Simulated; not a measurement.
## Gaps and forces of random alloy of the tetragonal HfO2 with Si on Hf sites line, x = 0.125 (96 atoms) up the ladder of functionals

Aim: see how levels and forces of random alloy of the tetragonal HfO2 with Si on Hf sites line, x = 0.125 (96 atoms) change from semilocal to hybrid functionals, and at what cost.

Main program and level: unnamed code; Kohn-Sham DFT, PBE, PAW (set soft_2), plane waves.

## 1. The structure

The cell holds 96 atoms: 28 Hf, 64 O and 4 Si. Cell: a = 10.065 Å, b = 10.065 Å, c = 10.368 Å, α = 90.0°, β = 90.0°, γ = 90.0°. It derives from HfO2 (tetragonal HfO2 with Si on Hf sites) and SiO2, repeated 2×2×2. Tetragonal HfO2 with Si on Hf sites: 96 atoms, 4 of 32 Hf sites given to Si at random, cell and internal coordinates interpolated linearly between the end members (Vegard's rule); not relaxed, displaced by a Gaussian of 0.02 Å. Lattice constants are starting values near those of PBE.

What the set-up can't give: The host structure and its lattice constant were typed by rule, without a check against the phase diagram. Only the Γ point is sampled, in a cell whose shortest periodic width is 10 Å. Spin–orbit coupling is left out, which matters for the levels of the heavy elements.

## 2. Plane-wave single point

The first run fixes the reference, at a cutoff of 420 eV.

File input.yaml:

```yaml
crystal:
  lattice:
    - [10.06521, 0.0, 0.0]
    - [0.0, 10.06521, 0.0]
    - [0.0, 0.0, 10.36848]
  atoms:
    - { symbol: Hf, position: [0.25323, 0.37378, 0.12398] }
    - { symbol: Hf, position: [0.24787, 0.12672, 0.37056] }
    - { symbol: O, position: [0.12847, 0.99849, 0.02562] }
    - { symbol: O, position: [0.1245, 0.00291, 0.27103] }
    - { symbol: O, position: [0.37436, 0.99924, 0.47719] }
    - { symbol: O, position: [0.37281, 0.99966, 0.22331] }
    - { symbol: Hf, position: [8.0e-05, 0.12616, 0.12288] }
    - { symbol: Hf, position: [0.00227, 0.37679, 0.37597] }
    - { symbol: O, position: [0.37679, 0.24864, 0.02476] }
    - { symbol: O, position: [0.37314, 0.24947, 0.27602] }
    - { symbol: O, position: [0.12363, 0.24921, 0.47367] }
    - { symbol: O, position: [0.12332, 0.24867, 0.22498] }
    - { symbol: Hf, position: [0.24778, 0.37547, 0.6282] }
    - { symbol: Hf, position: [0.25147, 0.12462, 0.87329] }
    - { symbol: O, position: [0.12352, 0.00336, 0.5251] }
    - { symbol: O, position: [0.12373, 0.00038, 0.77905] }
    - { symbol: O, position: [0.37524, 0.00123, 0.97558] }
    - { symbol: O, position: [0.3743, 0.99773, 0.72433] }
    - { symbol: Hf, position: [0.99958, 0.12617, 0.62662] }
    - { symbol: Hf, position: [0.00185, 0.37557, 0.87671] }
    - { symbol: O, position: [0.3735, 0.25249, 0.52599] }
    - { symbol: O, position: [0.37441, 0.25097, 0.77485] }
    - { symbol: O, position: [0.12725, 0.25302, 0.97922] }
    - { symbol: O, position: [0.12223, 0.24713, 0.72403] }
    - { symbol: Hf, position: [0.25032, 0.87674, 0.12561] }
    - { symbol: Hf, position: [0.24598, 0.62439, 0.3766] }
    - { symbol: O, position: [0.12546, 0.50151, 0.02457] }
    - { symbol: O, position: [0.1246, 0.50037, 0.27579] }
    - { symbol: O, position: [0.37539, 0.50024, 0.47371] }
    - { symbol: O, position: [0.37575, 0.50024, 0.22718] }
    - { symbol: Si, position: [0.00238, 0.62537, 0.12428] }
    - { symbol: Hf, position: [0.99873, 0.87584, 0.37515] }
    - { symbol: O, position: [0.37432, 0.75009, 0.0238] }
    - { symbol: O, position: [0.37639, 0.74911, 0.27736] }
    - { symbol: O, position: [0.1258, 0.75118, 0.47289] }
    - { symbol: O, position: [0.12534, 0.75147, 0.22316] }
    - { symbol: Hf, position: [0.24947, 0.87506, 0.62235] }
    - { symbol: Hf, position: [0.25063, 0.62668, 0.87334] }
    - { symbol: O, position: [0.1257, 0.49739, 0.52493] }
    - { symbol: O, position: [0.12179, 0.50223, 0.77579] }
    - { symbol: O, position: [0.37495, 0.49846, 0.97746] }
    - { symbol: O, position: [0.37891, 0.49631, 0.72738] }
    - { symbol: Si, position: [0.00323, 0.62567, 0.62269] }
    - { symbol: Hf, position: [0.00172, 0.87464, 0.87384] }
    - { symbol: O, position: [0.37256, 0.75109, 0.52653] }
    - { symbol: O, position: [0.37376, 0.75103, 0.77279] }
    - { symbol: O, position: [0.12659, 0.75009, 0.97464] }
    - { symbol: O, position: [0.1248, 0.75173, 0.72645] }
    - { symbol: Hf, position: [0.75105, 0.37527, 0.12515] }
    - { symbol: Hf, position: [0.75123, 0.12546, 0.37632] }
    - { symbol: O, position: [0.62438, 0.99516, 0.027] }
    - { symbol: O, position: [0.62935, 0.00088, 0.27481] }
    - { symbol: O, position: [0.87473, 0.99976, 0.47503] }
    - { symbol: O, position: [0.87277, 0.99897, 0.22308] }
    - { symbol: Hf, position: [0.50049, 0.12441, 0.12596] }
    - { symbol: Hf, position: [0.49965, 0.37696, 0.37541] }
    - { symbol: O, position: [0.87935, 0.24623, 0.02375] }
    - { symbol: O, position: [0.87679, 0.25502, 0.27452] }
    - { symbol: O, position: [0.62509, 0.24955, 0.47757] }
    - { symbol: O, position: [0.62443, 0.25135, 0.22438] }
    - { symbol: Hf, position: [0.74747, 0.37562, 0.62597] }
    - { symbol: Si, position: [0.75257, 0.12478, 0.87381] }
    - { symbol: O, position: [0.62612, 0.00048, 0.52554] }
    - { symbol: O, position: [0.62485, 0.00231, 0.77571] }
    - { symbol: O, position: [0.87878, 0.00221, 0.97627] }
    - { symbol: O, position: [0.87177, 0.0012, 0.72581] }
    - { symbol: Hf, position: [0.50161, 0.12708, 0.62423] }
    - { symbol: Si, position: [0.50164, 0.37388, 0.87877] }
    - { symbol: O, position: [0.87235, 0.2465, 0.52182] }
    - { symbol: O, position: [0.87323, 0.24778, 0.77877] }
    - { symbol: O, position: [0.62435, 0.24733, 0.97715] }
    - { symbol: O, position: [0.62383, 0.24754, 0.72669] }
    - { symbol: Hf, position: [0.75124, 0.87414, 0.12772] }
    - { symbol: Hf, position: [0.75026, 0.62821, 0.37597] }
    - { symbol: O, position: [0.6281, 0.50022, 0.02265] }
    - { symbol: O, position: [0.62987, 0.49892, 0.27462] }
    - { symbol: O, position: [0.87361, 0.4996, 0.47547] }
    - { symbol: O, position: [0.8754, 0.50131, 0.22846] }
    [... 12 atom lines left out ...]
    - { symbol: Hf, position: [0.50166, 0.62807, 0.62646] }
    - { symbol: Hf, position: [0.50176, 0.87326, 0.87333] }
    - { symbol: O, position: [0.87214, 0.75245, 0.52451] }
    - { symbol: O, position: [0.87778, 0.74845, 0.77416] }
    - { symbol: O, position: [0.62519, 0.75183, 0.97512] }
    - { symbol: O, position: [0.62542, 0.75003, 0.72534] }
kpoints:
  mp_grid: { grid: [1, 1, 1] }
hamiltonian:
  xc: pbe
scf:
  occupations: { method: fixed }
output:
  forces: true
  stress: true
  populations: true
  dos:
    method: { smearing: { sigma: 0.08 } }
    de: 0.1
    projected: { site_lists: { Hf: [Hf], O: [O], Si: [Si] } }
  eigenvalues: true
  write_density: true
  write_potential: true
  volumetric_format: npy
```

The run is started by

```console
dft run input.yaml --threads 4 --pin off --max-ram 8192MiB --backend cpu --events-out ev --progress --plain --runs-dir out
```

Numbers of over 12 decimals in the logs are rounded to 6 here.

The log of the run:

```text
Engine: dft, x86_64-unknown-linux-gnu
Pseudopotentials: kind: paw
Pseudopotential: Hf, paw, valence charge 26, recommended cutoff 420 eV (normal), Hf.paw
Pseudopotential: O, paw, valence charge 6, recommended cutoff 420 eV (normal), O.paw
Pseudopotential: Si, paw, valence charge 4, recommended cutoff 420 eV (normal), Si.paw
[... 5 lines on functional and potentials left out ...]
Crystal: 96 atoms, lattice volume = 1050.415 Å³
Basis set: ecut = 420 eV, 20527 PW (Γ), exchange–correlation on 144×144×144 points (8 copies of the dense FFT grid, shifted against one another)
Bands: 677, of which v1, the nominal top of the filled ones, is band 564 counted from 1 (563 counted from 0)
Symmetry: 1 space group operations
Space group: P1 (ITA 1), of the structure as read, at distance tolerance 1.0e-4 Å
k-points: 1
[... 7 lines on functional and potentials left out ...]
Initial density: superposition of atomic densities (neutral atoms: chi_scale 0, normalization atom), corrected by the library's trained network
Initial wavefunctions: pseudopotential atomic-orbital guess
Functional: x = pbe(κ = 0.804, μ = 0.219515), c = pbe(β = 0.066725)
SCF iter   1: F=—  HF=-479197.449720 eV  |F-HF|=—  |Δ(HF+E_count)|=         —  Δρ=5.51e-3  dr2=4.63e-1  ethr=1.77e-3  ⟨swp⟩=5.0  Hψ=1865  notcnv=0  defer=109
preconditioner: auto → Resta (q_TF=auto, 2.761 Å⁻¹)  ε∞=5.5  [insulator: Δε(μ)=2.330 eV  Ē_g=17.709 eV  n_scr=372 (ndim 8)  ℏωp=37.5 eV  f_vac=0.053  ε∞_Penn≈5.5]
SCF iter   2: F=—  HF=-479197.382045 eV  |F-HF|=—  |Δ(HF+E_count)|=   6.77e-2  Δρ=2.87e-3  dr2=9.24e-2  ethr=4.10e-5  ⟨swp⟩=2.0  Hψ=1232  notcnv=0  defer=111
SCF iter   3: F=—  HF=-479197.367452 eV  |F-HF|=—  |Δ(HF+E_count)|=   1.46e-2  Δρ=1.26e-3  dr2=2.50e-2  ethr=8.19e-6  ⟨swp⟩=2.0  Hψ=1021  notcnv=0  defer=111
SCF iter   4: F=—  HF=-479197.362650 eV  |F-HF|=—  |Δ(HF+E_count)|=   4.80e-3  Δρ=3.84e-4  dr2=1.69e-3  ethr=2.22e-6  ⟨swp⟩=2.0  Hψ=1021  notcnv=0  defer=111
SCF iter   5: F=—  HF=-479197.362621 eV  |F-HF|=—  |Δ(HF+E_count)|=   2.83e-5  Δρ=2.58e-4  dr2=6.37e-4  ethr=1.50e-7  ⟨swp⟩=2.0  Hψ=1022  notcnv=0  defer=110
SCF iter   6: F=—  HF=-479197.362591 eV  |F-HF|=—  |Δ(HF+E_count)|=   3.05e-5  Δρ=6.62e-5  dr2=4.19e-5  ethr=5.65e-8  ⟨swp⟩=2.0  Hψ=1020  notcnv=0  defer=109
SCF iter   7: F=—  HF=-479197.363156 eV  |F-HF|=—  |Δ(HF+E_count)|=   5.65e-4  Δρ=3.92e-5  dr2=1.50e-5  ethr=3.71e-9  ⟨swp⟩=2.0  Hψ=1132  notcnv=0  defer=109
SCF iter   8: F=—  HF=-479197.363160 eV  |F-HF|=—  |Δ(HF+E_count)|=   3.71e-6  Δρ=1.23e-5  dr2=1.78e-6  ethr=1.33e-9  ⟨swp⟩=2.0  Hψ=1020  notcnv=0  defer=109
SCF iter   9: F=—  HF=-479197.363161 eV  |F-HF|=—  |Δ(HF+E_count)|=   1.11e-6  Δρ=5.43e-6  dr2=2.91e-7  ethr=1.58e-10  ⟨swp⟩=2.0  Hψ=1020  notcnv=0  defer=109
SCF iter  10: F=—  HF=-479197.363161 eV  |F-HF|=—  |Δ(HF+E_count)|=   1.03e-7  Δρ=3.60e-6  dr2=1.20e-7  ethr=8.87e-12  ⟨swp⟩=19.0  Hψ=6490  notcnv=0
SCF iter  11: F=-479197.363161 eV  HF=-479197.363161 eV  |F-HF|=3.43e-9  |Δ(HF+E_count)|=   1.80e-9  Δρ=1.10e-6  dr2=1.48e-8  ethr=8.87e-12  ⟨swp⟩=9.0  Hψ=4821  notcnv=0
SCF 1 converged in 11 iterations: F = -479197.363161 eV  dr2 = 1.48e-8
  greatest PAW one-centre occupation: 0.999 electrons in one spin orbital (limit 2), on the Hf atom at site 1 (counted from 0), in its partial waves of l = 0
SCF converged after 11 iterations
Free energy (F): -479197.363161 eV
Harris-Foulkes:  -479197.363161 eV  (|F-HF|=3.43e-9)
Internal energy: -479197.363161 eV  (E = F + TS)
E sigma→0 (E₀):  -479197.363161 eV
Fermi energy:    14.127529 eV
--- Per-component energies (eV) ---
  E_band       = 581.462301
  E_kinetic    = 23204.400718
  E_local      = -179009.150900  (includes V_loc(G=0)·N_el)
  E_nonlocal   = -31645.532508
  E_hartree    = 82053.300162
  E_xc         = -13352.047393
  E_vxc        = -13681.018446  (∫ρ·V_xc dr)
  E_paw        = -206128.220706  (= ΣΔE_a)
  E_vpaw       = 37606.003354  (= ΣTr[D̂ρ^β])
  E_aug_tail   = 0.160107  (compensation charges beyond the density's cutoff)
  E_ewald      = -154320.272641
  E_smearing   = -0.000000  (= −TS)
  E_closure    = -0.000000  (closes the sum)
  Σ components = -479197.363161   (vs F -479197.363161, Δ=0.00e0)
--- Forces (eV/Å), atoms counted from 1 ---
  atom   1  Hf    -0.42765951    -0.18291893     0.50940684
  atom   2  Hf     0.04652950    -0.34454360     0.76673134
  atom   3  O     -0.58107876     0.49690319    -0.15339339
  atom   4  O     -0.25169767    -0.71682962     0.56446056
  atom   5  O     -0.04604688     0.09791543    -0.65293621
  atom   6  O      0.51451350     0.21291650     0.52125323
  atom   7  Hf     0.12618634    -0.50195967     0.31788066
  atom   8  Hf    -0.75673453     0.09967067    -0.18089825
  atom   9  O      0.26377515     0.44023783    -0.18980653
  atom  10  O      0.38178702     0.37840614    -0.25306231
  atom  11  O      0.19665508     0.19889672     0.26917613
  atom  12  O      0.62055620     0.47918431    -0.02438511
  atom  13  Hf     1.04908678    -0.12367882     0.17582052
  atom  14  Hf     0.05557574    -0.18688365     0.87747836
[...]
atom  95  O     -0.01953016    -0.26056222    -0.07813083
  atom  96  O     -0.12315409     0.22252181     0.37493498
  max |Σ_I F_I| component: 3.35e-5 eV/Å
--- Stress (GPa, compression-positive) ---
        2.194991       0.286578       0.398649
        0.286578       2.299517       0.046734
        0.398649       0.046734       3.038588
  P = ⅓ Tr σ = 2.5110 GPa (25.110 kbar)
--- Band table (eV) ---
  k-point 0: bands = ["-46.3286", "-46.3208", "-46.3102", "-46.2760", [... 661 levels ...], "22.5545", "22.5875", "22.6166", "22.6309", "22.7230", "22.7422", "22.7986", "22.8298", "22.8403", "22.8759", "22.9393", "22.9903"]
--- Löwdin populations: 96 sites ---
  site symbol       q [e]
     0     Hf     24.5511
     1     Hf     24.5640
     2      O      6.6653
[...]
95      O      6.6531
  spilling = 0.002828 (of n_electrons = 1128.000000)
```

Wall time 14 s (4 threads of AMD EPYC 9B45 (Zen 5), shared host); peak memory 2.1 GiB.

Read from the output:

```yaml
free_energy: -479197.3632 eV
free_energy_per_atom: -4991.6392 eV/atom
scf_cycles: 11
pressure: 2.511 GPa
r_m_s_force_component: 0.7804 eV/Å
longest_force: 3.513 eV/Å
fermi_energy: 14.13 eV
spacing_of_highest_filled_and_lowest_empty_level: 2.236 eV
spilling_of_the_projection: 0.002828
```

The r.m.s. force component of 0.78 eV/Å and the pressure of 2.5 GPa set the scale for the differences below.

(Continued in part 2 of 3.)

[Logs are printed without paths, hosts, clocks, repeated set-up lines and the standing remarks that a program may print on its own settings, such as how far it seeks lower states.]

[Hosts, paths, dates, database ids (printed as entryN), source tags and the programs' standing remarks are cut or masked in the printed files.]
